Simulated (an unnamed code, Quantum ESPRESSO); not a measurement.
# W2CS2 MXene, 1 layer against a metal electrode, part 3 of 6

Aim: potential against charge for W2CS2 MXene, 1 layer facing a metal electrode, and the capacitance that follows.

Quantum ESPRESSO 7.5; plane-wave DFT, PBE, GBRV ultrasoft pseudopotentials; geometry by the unnamed code with PAW datasets.

So far. Step 3 (SCF with pw.x: charge -0.0254 e): Inside the slab this potential holds the local part of the pseudopotentials, which can be repulsive at the nuclei; only its value in the vacuum has a meaning of its own. Step 3 (SCF with pw.x: charge -0.0254 e): Gauss's law asks for a slope of 180.95 q/A = -0.496 eV/Å in the gap; the run gives -0.495.

### 4. SCF with pw.x: charge -0.0127 e

The charge is stepped; where the run before has converged, its density is the start.

q1.in

```
&control
  prefix = 'q1'
  outdir = './out'
  pseudo_dir = './pseudo'
  calculation = 'scf'
  tprnfor = .true.
/
&system
  ibrav = 0
  nat = 5
  ntyp = 3
  ecutwfc = 40
  ecutrho = 200
  occupations = 'smearing'
  smearing = 'fd'
  degauss = 0.004
  assume_isolated = 'esm'
  esm_bc = 'bc3'
  tot_charge = -0.0127
/
&electrons
  conv_thr = 1e-08
  mixing_beta = 0.4
  electron_maxstep = 120
  mixing_mode = 'local-TF'
  startingpot = 'file'
/
ATOMIC_SPECIES
  S   32.0600  s_pbe_v1.4.uspp.F.UPF
  W   183.8400  w_pbe_v1.2.uspp.F.UPF
  C   12.0110  c_pbe_v1.2.uspp.F.UPF
CELL_PARAMETERS angstrom
  3.27140996754479 0.00000000000000 0.00000000000000
  -1.63570498377240 2.83312413808742 0.00000000000000
  0.00000000000000 0.00000000000000 21.95008489890000
ATOMIC_POSITIONS crystal
  S   0.333333333333 0.666666666667 -0.076652669778
  W   0.666666666667 0.333333333333 -0.002982244290
  C   0.000000000000 -0.000000000000 0.045557912899
  W   0.333333333333 0.666666666667 0.094098064409
  S   0.666666666667 0.333333333333 0.167768490478
K_POINTS automatic
  24 24 1 0 0 0
```

Started as:

```bash
$ cp -r out/q0.save out/q1.save
$ OMP_NUM_THREADS=1 mpirun -n 4 pw.x -nk 4 -in q1.in > q1.out
```

The program printed:

```text
[banner, memory and clock lines left out]
Program PWSCF v.7.5 starts
[...]
Message from routine setup:
[...]
number of electrons       =        44.01
     number of Kohn-Sham states=           26
     kinetic-energy cutoff     =      40.0000  Ry
     charge density cutoff     =     200.0000  Ry
[...]
number of k points=    61  Fermi-Dirac smearing, width (Ry)=  0.0040
[...]
Dense  grid:    65467 G-vectors     FFT dimensions: (  27,  27, 192)
[...]
The initial density is read from file :
[...]
negative rho (up, down):  1.341E-01 0.000E+00
     Starting wfcs are   38 randomized atomic wfcs
[...]
negative rho (up, down):  1.342E-01 0.000E+00
[...]
estimated scf accuracy    <       0.07256729 Ry
[...]
negative rho (up, down):  1.343E-01 0.000E+00
[...]
estimated scf accuracy    <       0.03438300 Ry
[...]
negative rho (up, down):  1.342E-01 0.000E+00
[...]
estimated scf accuracy    <       0.00453605 Ry
[...]
negative rho (up, down):  1.340E-01 0.000E+00
[...]
estimated scf accuracy    <       0.01080705 Ry
[...]
negative rho (up, down):  1.338E-01 0.000E+00
[...]
estimated scf accuracy    <       0.00073886 Ry
[...]
negative rho (up, down):  1.337E-01 0.000E+00
[...]
estimated scf accuracy    <       0.00753252 Ry
[...]
negative rho (up, down):  1.337E-01 0.000E+00
[...]
estimated scf accuracy    <       0.00877672 Ry
[...]
negative rho (up, down):  1.337E-01 0.000E+00
[...]
estimated scf accuracy    <       0.00500753 Ry
[...]
negative rho (up, down):  1.337E-01 0.000E+00
[...]
estimated scf accuracy    <       0.00394137 Ry
[...]
negative rho (up, down):  1.336E-01 0.000E+00
[...]
estimated scf accuracy    <       0.00296693 Ry
[...]
negative rho (up, down):  1.337E-01 0.000E+00
[...]
estimated scf accuracy    <       0.00072370 Ry
[...]
negative rho (up, down):  1.337E-01 0.000E+00
[...]
estimated scf accuracy    <       0.00002112 Ry
[...]
negative rho (up, down):  1.337E-01 0.000E+00
[...]
estimated scf accuracy    <       0.00010716 Ry
[...]
negative rho (up, down):  1.338E-01 0.000E+00
[...]
estimated scf accuracy    <       0.00073152 Ry
[...]
negative rho (up, down):  1.340E-01 0.000E+00
[...]
estimated scf accuracy    <       0.00057114 Ry
[...]
negative rho (up, down):  1.339E-01 0.000E+00
[...]
estimated scf accuracy    <       0.00005395 Ry
[...]
negative rho (up, down):  1.339E-01 0.000E+00
[...]
estimated scf accuracy    <       0.00007801 Ry
[...]
negative rho (up, down):  1.339E-01 0.000E+00
[...]
estimated scf accuracy    <       0.00007989 Ry
[...]
negative rho (up, down):  1.339E-01 0.000E+00
[...]
estimated scf accuracy    <       0.00005572 Ry
[...]
negative rho (up, down):  1.339E-01 0.000E+00
[...]
estimated scf accuracy    <       0.00004656 Ry
[...]
negative rho (up, down):  1.341E-01 0.000E+00
[...]
estimated scf accuracy    <       0.00027973 Ry
[...]
negative rho (up, down):  1.342E-01 0.000E+00
[...]
estimated scf accuracy    <       0.00007056 Ry
[...]
negative rho (up, down):  1.342E-01 0.000E+00
[...]
estimated scf accuracy    <       0.00001957 Ry
[...]
negative rho (up, down):  1.341E-01 0.000E+00
[...]
estimated scf accuracy    <       0.00001398 Ry
[...]
negative rho (up, down):  1.341E-01 0.000E+00
[...]
estimated scf accuracy    <       0.00000902 Ry
[...]
negative rho (up, down):  1.341E-01 0.000E+00
[...]
estimated scf accuracy    <       0.00000092 Ry
[...]
negative rho (up, down):  1.341E-01 0.000E+00
[...]
estimated scf accuracy    <       0.00000512 Ry
[...]
negative rho (up, down):  1.341E-01 0.000E+00
[...]
estimated scf accuracy    <       0.00000294 Ry
[...]
negative rho (up, down):  1.341E-01 0.000E+00
[...]
estimated scf accuracy    <       0.00000319 Ry
[...]
negative rho (up, down):  1.341E-01 0.000E+00
[...]
estimated scf accuracy    <       0.00000074 Ry
[...]
negative rho (up, down):  1.341E-01 0.000E+00
[...]
estimated scf accuracy    <       0.00000027 Ry
[...]
negative rho (up, down):  1.341E-01 0.000E+00
[...]
estimated scf accuracy    <       0.00000008 Ry
[...]
negative rho (up, down):  1.341E-01 0.000E+00
[...]
estimated scf accuracy    <       0.00000003 Ry
[...]
negative rho (up, down):  1.341E-01 0.000E+00
[...]
estimated scf accuracy    <       0.00000037 Ry
[...]
negative rho (up, down):  1.341E-01 0.000E+00
[...]
estimated scf accuracy    <       0.00000059 Ry
[...]
negative rho (up, down):  1.341E-01 0.000E+00
[...]
estimated scf accuracy    <       0.00000008 Ry
[...]
negative rho (up, down):  1.341E-01 0.000E+00
[...]
estimated scf accuracy    <       0.00000005 Ry
[...]
negative rho (up, down):  1.341E-01 0.000E+00
[...]
estimated scf accuracy    <       0.00000021 Ry
[...]
negative rho (up, down):  1.341E-01 0.000E+00
[...]
estimated scf accuracy    <       0.00000013 Ry
[...]
negative rho (up, down):  1.341E-01 0.000E+00
[...]
estimated scf accuracy    <       0.00000003 Ry
[...]
negative rho (up, down):  1.341E-01 0.000E+00
[...]
estimated scf accuracy    <       0.00000001 Ry
[...]
negative rho (up, down):  1.341E-01 0.000E+00
[...]
estimated scf accuracy    <       0.00000002 Ry
[...]
negative rho (up, down):  1.341E-01 0.000E+00
[...]
the Fermi energy is    -3.5316 ev
!    total energy              =    -378.07009237 Ry
     estimated scf accuracy    <          9.9E-10 Ry
     smearing contrib. (-TS)   =      -0.00122274 Ry
     internal energy E=F+TS    =    -378.06886963 Ry
[...]
one-electron contribution =  -25034.06526672 Ry
     hartree contribution      =   12507.94515499 Ry
     xc contribution           =    -103.04267995 Ry
     ewald contribution        =   12251.09392206 Ry
     convergence has been achieved in  43 iterations
     negative rho (up, down):  1.341E-01 0.000E+00
[...]
Total force =     0.003085     Total SCF correction =     0.000189
[...]
```

Numbers from this step:

* Fermi energy: -3.532 eV
* vacuum line at the lower end of the cell, over the Fermi level: 5.096 eV
* slope of the potential above: -0.2477 eV/Å
* vacuum line at the upper end of the cell, over the Fermi level: 3.532 eV

The electrode's potential over the Fermi level goes from 1.970 to 3.532 eV, the far face's from 5.090 to 5.096 eV.

### 5. Self-consistent run

q2.in is the input of step 4 with these lines changed:

```diff
@@ -1,3 +1,3 @@
 &control
-  prefix = 'q1'
+  prefix = 'q2'
   outdir = './out'
@@ -18,3 +18,3 @@
   esm_bc = 'bc3'
-  tot_charge = -0.0127
+  tot_charge = 0.0
 /
```

Started as:

```bash
$ cp -r out/q1.save out/q2.save
$ OMP_NUM_THREADS=1 mpirun -n 4 pw.x -nk 4 -in q2.in > q2.out
```

The program printed:

```text
[banner, memory and clock lines left out]
Program PWSCF v.7.5 starts
[...]
Message from routine setup:
[...]
number of electrons       =        44.00
     number of Kohn-Sham states=           26
     kinetic-energy cutoff     =      40.0000  Ry
     charge density cutoff     =     200.0000  Ry
[...]
number of k points=    61  Fermi-Dirac smearing, width (Ry)=  0.0040
[...]
Dense  grid:    65467 G-vectors     FFT dimensions: (  27,  27, 192)
[...]
The initial density is read from file :
[...]
negative rho (up, down):  1.341E-01 0.000E+00
     Starting wfcs are   38 randomized atomic wfcs
[...]
negative rho (up, down):  1.342E-01 0.000E+00
[...]
estimated scf accuracy    <       0.07188140 Ry
[...]
negative rho (up, down):  1.343E-01 0.000E+00
[...]
estimated scf accuracy    <       0.03422234 Ry
[...]
negative rho (up, down):  1.342E-01 0.000E+00
[...]
estimated scf accuracy    <       0.00447560 Ry
[...]
negative rho (up, down):  1.340E-01 0.000E+00
[...]
estimated scf accuracy    <       0.01091750 Ry
[...]
negative rho (up, down):  1.338E-01 0.000E+00
[...]
estimated scf accuracy    <       0.00073402 Ry
[...]
negative rho (up, down):  1.337E-01 0.000E+00
[...]
estimated scf accuracy    <       0.00606902 Ry
[...]
negative rho (up, down):  1.337E-01 0.000E+00
[...]
estimated scf accuracy    <       0.00780982 Ry
[...]
negative rho (up, down):  1.337E-01 0.000E+00
[...]
estimated scf accuracy    <       0.00423309 Ry
[...]
negative rho (up, down):  1.337E-01 0.000E+00
[...]
estimated scf accuracy    <       0.00341692 Ry
[...]
negative rho (up, down):  1.337E-01 0.000E+00
[...]
estimated scf accuracy    <       0.00293013 Ry
[...]
negative rho (up, down):  1.337E-01 0.000E+00
[...]
estimated scf accuracy    <       0.00003938 Ry
[...]
negative rho (up, down):  1.337E-01 0.000E+00
[...]
estimated scf accuracy    <       0.00031861 Ry
[...]
negative rho (up, down):  1.338E-01 0.000E+00
[...]
estimated scf accuracy    <       0.00015432 Ry
[...]
negative rho (up, down):  1.339E-01 0.000E+00
[...]
estimated scf accuracy    <       0.00034505 Ry
[...]
negative rho (up, down):  1.340E-01 0.000E+00
[...]
estimated scf accuracy    <       0.00044961 Ry
[...]
negative rho (up, down):  1.340E-01 0.000E+00
[...]
estimated scf accuracy    <       0.00159849 Ry
[...]
negative rho (up, down):  1.340E-01 0.000E+00
[...]
estimated scf accuracy    <       0.00052622 Ry
[...]
negative rho (up, down):  1.340E-01 0.000E+00
[...]
estimated scf accuracy    <       0.00015620 Ry
[...]
negative rho (up, down):  1.340E-01 0.000E+00
[...]
estimated scf accuracy    <       0.00016208 Ry
[...]
negative rho (up, down):  1.340E-01 0.000E+00
[...]
estimated scf accuracy    <       0.00010268 Ry
[...]
negative rho (up, down):  1.341E-01 0.000E+00
[...]
estimated scf accuracy    <       0.00003550 Ry
[...]
negative rho (up, down):  1.341E-01 0.000E+00
[...]
estimated scf accuracy    <       0.00000812 Ry
[...]
negative rho (up, down):  1.341E-01 0.000E+00
[...]
estimated scf accuracy    <       0.00000058 Ry
[...]
negative rho (up, down):  1.341E-01 0.000E+00
[...]
estimated scf accuracy    <       0.00000160 Ry
[...]
negative rho (up, down):  1.341E-01 0.000E+00
[...]
estimated scf accuracy    <       0.00000182 Ry
[...]
negative rho (up, down):  1.341E-01 0.000E+00
[...]
estimated scf accuracy    <       0.00000223 Ry
[...]
negative rho (up, down):  1.341E-01 0.000E+00
[...]
estimated scf accuracy    <       0.00000156 Ry
[...]
negative rho (up, down):  1.341E-01 0.000E+00
[...]
estimated scf accuracy    <       0.00000187 Ry
[...]
negative rho (up, down):  1.341E-01 0.000E+00
[...]
estimated scf accuracy    <       0.00000187 Ry
[...]
negative rho (up, down):  1.341E-01 0.000E+00
[...]
estimated scf accuracy    <       0.00000101 Ry
[...]
negative rho (up, down):  1.341E-01 0.000E+00
[...]
estimated scf accuracy    <       0.00000052 Ry
[...]
negative rho (up, down):  1.341E-01 0.000E+00
[...]
estimated scf accuracy    <       0.00000104 Ry
[...]
negative rho (up, down):  1.341E-01 0.000E+00
[...]
estimated scf accuracy    <       0.00000006 Ry
[...]
negative rho (up, down):  1.341E-01 0.000E+00
[...]
estimated scf accuracy    <       0.00000013 Ry
[...]
negative rho (up, down):  1.341E-01 0.000E+00
[...]
estimated scf accuracy    <       0.00000005 Ry
[...]
negative rho (up, down):  1.341E-01 0.000E+00
[...]
estimated scf accuracy    <       0.00000001 Ry
[...]
negative rho (up, down):  1.341E-01 0.000E+00
[...]
estimated scf accuracy    <       0.00000002 Ry
[...]
negative rho (up, down):  1.341E-01 0.000E+00
[...]
estimated scf accuracy    <       0.00000007 Ry
[...]
negative rho (up, down):  1.341E-01 0.000E+00
[...]
estimated scf accuracy    <       0.00000006 Ry
[...]
negative rho (up, down):  1.341E-01 0.000E+00
[...]
estimated scf accuracy    <       0.00000002 Ry
[...]
negative rho (up, down):  1.341E-01 0.000E+00
[...]
estimated scf accuracy    <       0.00000002 Ry
[...]
negative rho (up, down):  1.341E-01 0.000E+00
[...]
estimated scf accuracy    <       0.00000001 Ry
[...]
negative rho (up, down):  1.341E-01 0.000E+00
[...]
the Fermi energy is    -5.1004 ev
!    total energy              =    -378.06606376 Ry
     estimated scf accuracy    <          1.2E-09 Ry
     smearing contrib. (-TS)   =      -0.00121867 Ry
     internal energy E=F+TS    =    -378.06484510 Ry
[...]
one-electron contribution =  -25029.02052631 Ry
     hartree contribution      =   12502.89652672 Ry
     xc contribution           =    -103.03476756 Ry
     ewald contribution        =   12251.09392206 Ry
     convergence has been achieved in  43 iterations
     negative rho (up, down):  1.341E-01 0.000E+00
[...]
Total force =     0.001962     Total SCF correction =     0.000175
[...]
```

Read from the output:

```
Fermi energy                                                   : -5.100 eV
vacuum line at the lower end of the cell, over the Fermi level : 5.101 eV
slope of the potential above                                   : -2.17e-6 eV/Å
vacuum line at the upper end of the cell, over the Fermi level : 5.100 eV
```

The run needed 43 iterations to bring the estimated error under 1e-08 Ry.

The electrode's potential over the Fermi level goes from 3.532 to 5.100 eV, the far face's from 5.096 to 5.101 eV.

### 6. SCF with pw.x: charge 0.0127 e

q3.in is the input of step 5 with these lines changed:

```diff
@@ -1,3 +1,3 @@
 &control
-  prefix = 'q2'
+  prefix = 'q3'
   outdir = './out'
@@ -18,3 +18,3 @@
   esm_bc = 'bc3'
-  tot_charge = 0.0
+  tot_charge = 0.0127
 /
```

Started as:

```bash
$ cp -r out/q2.save out/q3.save
$ OMP_NUM_THREADS=1 mpirun -n 4 pw.x -nk 4 -in q3.in > q3.out
```

The program printed:

```text
[banner, memory and clock lines left out]
Program PWSCF v.7.5 starts
[...]
Message from routine setup:
[...]
number of electrons       =        43.99
     number of Kohn-Sham states=           26
     kinetic-energy cutoff     =      40.0000  Ry
     charge density cutoff     =     200.0000  Ry
[...]
number of k points=    61  Fermi-Dirac smearing, width (Ry)=  0.0040
[...]
Dense  grid:    65467 G-vectors     FFT dimensions: (  27,  27, 192)
[...]
The initial density is read from file :
[...]
negative rho (up, down):  1.341E-01 0.000E+00
     Starting wfcs are   38 randomized atomic wfcs
[...]
negative rho (up, down):  1.342E-01 0.000E+00
[...]
estimated scf accuracy    <       0.07118339 Ry
[...]
negative rho (up, down):  1.343E-01 0.000E+00
[...]
estimated scf accuracy    <       0.03399475 Ry
[...]
negative rho (up, down):  1.341E-01 0.000E+00
[...]
estimated scf accuracy    <       0.00433579 Ry
[...]
negative rho (up, down):  1.340E-01 0.000E+00
[...]
estimated scf accuracy    <       0.01083485 Ry
[...]
negative rho (up, down):  1.338E-01 0.000E+00
[...]
estimated scf accuracy    <       0.00096851 Ry
[...]
negative rho (up, down):  1.337E-01 0.000E+00
[...]
estimated scf accuracy    <       0.00616883 Ry
[...]
negative rho (up, down):  1.337E-01 0.000E+00
[...]
estimated scf accuracy    <       0.00785259 Ry
[...]
negative rho (up, down):  1.337E-01 0.000E+00
[...]
estimated scf accuracy    <       0.00418265 Ry
[...]
negative rho (up, down):  1.337E-01 0.000E+00
[...]
estimated scf accuracy    <       0.00349066 Ry
[...]
negative rho (up, down):  1.337E-01 0.000E+00
[...]
estimated scf accuracy    <       0.00303717 Ry
[...]
negative rho (up, down):  1.337E-01 0.000E+00
[...]
estimated scf accuracy    <       0.00043341 Ry
[...]
negative rho (up, down):  1.337E-01 0.000E+00
[...]
estimated scf accuracy    <       0.00002520 Ry
[...]
negative rho (up, down):  1.337E-01 0.000E+00
[...]
estimated scf accuracy    <       0.00048937 Ry
[...]
negative rho (up, down):  1.337E-01 0.000E+00
[...]
estimated scf accuracy    <       0.00109026 Ry
[...]
negative rho (up, down):  1.340E-01 0.000E+00
[...]
estimated scf accuracy    <       0.00111709 Ry
[...]
negative rho (up, down):  1.340E-01 0.000E+00
[...]
estimated scf accuracy    <       0.00055322 Ry
[...]
negative rho (up, down):  1.340E-01 0.000E+00
[...]
estimated scf accuracy    <       0.00034889 Ry
[...]
negative rho (up, down):  1.340E-01 0.000E+00
[...]
estimated scf accuracy    <       0.00031439 Ry
[...]
negative rho (up, down):  1.340E-01 0.000E+00
[...]
estimated scf accuracy    <       0.00028931 Ry
[...]
negative rho (up, down):  1.340E-01 0.000E+00
[...]
estimated scf accuracy    <       0.00004997 Ry
[...]
negative rho (up, down):  1.340E-01 0.000E+00
[...]
estimated scf accuracy    <       0.00014588 Ry
[...]
negative rho (up, down):  1.341E-01 0.000E+00
[...]
estimated scf accuracy    <       0.00001668 Ry
[...]
negative rho (up, down):  1.342E-01 0.000E+00
[...]
estimated scf accuracy    <       0.00000631 Ry
[...]
negative rho (up, down):  1.341E-01 0.000E+00
[...]
estimated scf accuracy    <       0.00001233 Ry
[...]
negative rho (up, down):  1.341E-01 0.000E+00
[...]
estimated scf accuracy    <       0.00000547 Ry
[...]
negative rho (up, down):  1.341E-01 0.000E+00
[...]
estimated scf accuracy    <       0.00000258 Ry
[...]
negative rho (up, down):  1.341E-01 0.000E+00
[...]
estimated scf accuracy    <       0.00000022 Ry
[...]
negative rho (up, down):  1.341E-01 0.000E+00
[...]
estimated scf accuracy    <       0.00000036 Ry
[...]
negative rho (up, down):  1.342E-01 0.000E+00
[...]
estimated scf accuracy    <       0.00000024 Ry
[...]
negative rho (up, down):  1.342E-01 0.000E+00
[...]
estimated scf accuracy    <       0.00000002 Ry
[...]
negative rho (up, down):  1.342E-01 0.000E+00
[...]
estimated scf accuracy    <       0.00000001 Ry
[...]
negative rho (up, down):  1.342E-01 0.000E+00
[...]
estimated scf accuracy    <       0.00000002 Ry
[...]
negative rho (up, down):  1.342E-01 0.000E+00
[...]
the Fermi energy is    -6.6761 ev
!    total energy              =    -378.06056786 Ry
     estimated scf accuracy    <          4.6E-09 Ry
     smearing contrib. (-TS)   =      -0.00121666 Ry
     internal energy E=F+TS    =    -378.05935120 Ry
[...]
one-electron contribution =  -25023.94818272 Ry
     hartree contribution      =   12497.82165177 Ry
     xc contribution           =    -103.02674231 Ry
     ewald contribution        =   12251.09392206 Ry
     convergence has been achieved in  33 iterations
     negative rho (up, down):  1.342E-01 0.000E+00
[...]
Total force =     0.001144     Total SCF correction =     0.000344
[...]
```

Numbers from this step:

- Fermi energy: -6.676 eV
- vacuum line at the lower end of the cell, over the Fermi level: 5.102 eV
- slope of the potential above: 0.2477 eV/Å
- vacuum line at the upper end of the cell, over the Fermi level: 6.676 eV

The electrode's potential over the Fermi level goes from 5.100 to 6.676 eV, the far face's from 5.101 to 5.102 eV.

(Continued in part 4 of 6.)

[Logs are printed without paths, hosts, clocks, repeated set-up lines and the standing remarks that a program may print on its own settings, such as how far it seeks lower states.]

[Hosts, paths, dates, database ids (printed as entryN), source tags and the programs' standing remarks are cut or masked in the printed files.]

[Maps of the electrostatic potential energy from the unnamed code leave out the sawtooth potential of an applied field or a dipole correction, so their vacuum need not be flat; planar profiles and work functions include it.]
